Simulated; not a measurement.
## 2H-WS2 6 layers, 2H (AA'): dipole of the cell against applied field, fitted and tested on a withheld row

System: 2H-WS2 6 layers, 2H (AA'), 12 S and 6 W in the cell. Cell as run: a = 3.155, b = 3.155, c = 51.527 Å, angles 90.0, 90.0, 120.0°, 18 atoms. From the study “6-layer 2H-WS2 (2H stacking) in a perpendicular field”.

Method: plane-wave DFT, PBE-D3(BJ), built-in PAW; response to a field along the normal, atoms held. The program's warnings: xc potential rough in thin density. Semilocal functionals give gaps that are too small, and excitons are not included. Spin-orbit coupling is left out, which matters for the bands of elements this heavy.

Computed values, one withheld:

| applied field (V/Å) | dipole of the cell (e·Å) |
| --- | --- |
| -0.1 | -0.1472 |
| 0 | 0.0000 |
| 0.1 | 0.1472 |
| 0.2 | ? |
| 0.3 | 0.4440 |

**Question.** What dipole of the cell should the row at applied field = 0.2 V/Å hold? Fit a suitable law to the other rows.

**Law.** In a weak field the induced dipole is proportional to the field, so the points should lie on a straight line whose intercept is the permanent dipole. In symbols, p = c0 + c1 F, with dipole of the cell in e·Å.

**Fit.** Least squares on 4 rows: the means are 0.075 for F and 0.111 for the value; the sums about the means are Sxx = 0.0875 and Sxy = 0.12934. So c1 = Sxy/Sxx = 1.47817 and c0 = 0.111 − c1 × 0.075 = 1.3714e-4.

| applied field (V/Å) | computed | fit | computed − fit |
| --- | --- | --- | --- |
| -0.1 | -0.1472 | -0.14768 | 0.00048 |
| 0 | 0.0000 | 0.00014 | -0.00014 |
| 0.1 | 0.1472 | 0.14795 | -0.00075 |
| 0.3 | 0.4440 | 0.44359 | 0.00041 |

The slope, 1.48 e Å²/V, is the response of the cell; times 14.40 eV Å it is a polarisability volume α of 21.3 Å³. Over the cell's area of 8.62 Å², 4πα/A = 31 Å, which in a slab model is d (1 − 1/ε).

**Prediction.** At applied field = 0.2 V/Å the law predicts 0.29577 e·Å. The computed value is 0.2944 e·Å, 0.00137 below the prediction (0.5 % of it). The row lies between fitted rows, so this is an interpolation. The miss is 2.8 times the rms residual of the fit, 0.00050.

Measured cost of this study's runs, whether or not they are used above (PBE-D3(BJ), WS2, 18 atoms, k-mesh 18×18×1, cutoff 420 eV), all on 4 threads of Arm Neoverse V1, shared host:

| run | runs | wall time |
| --- | --- | --- |
| SCF, bands and DOS | 1 | 2.4 min |
| SCF and bands | 4 | 2.5 to 2.6 min each |

[Hosts, paths, dates, database ids (printed as entryN), source tags and the programs' standing remarks are cut or masked in the printed files.]

[Maps of the electrostatic potential energy from the program leave out the sawtooth potential of an applied field or a dipole correction, so their vacuum need not be flat; planar profiles and work functions include it.]
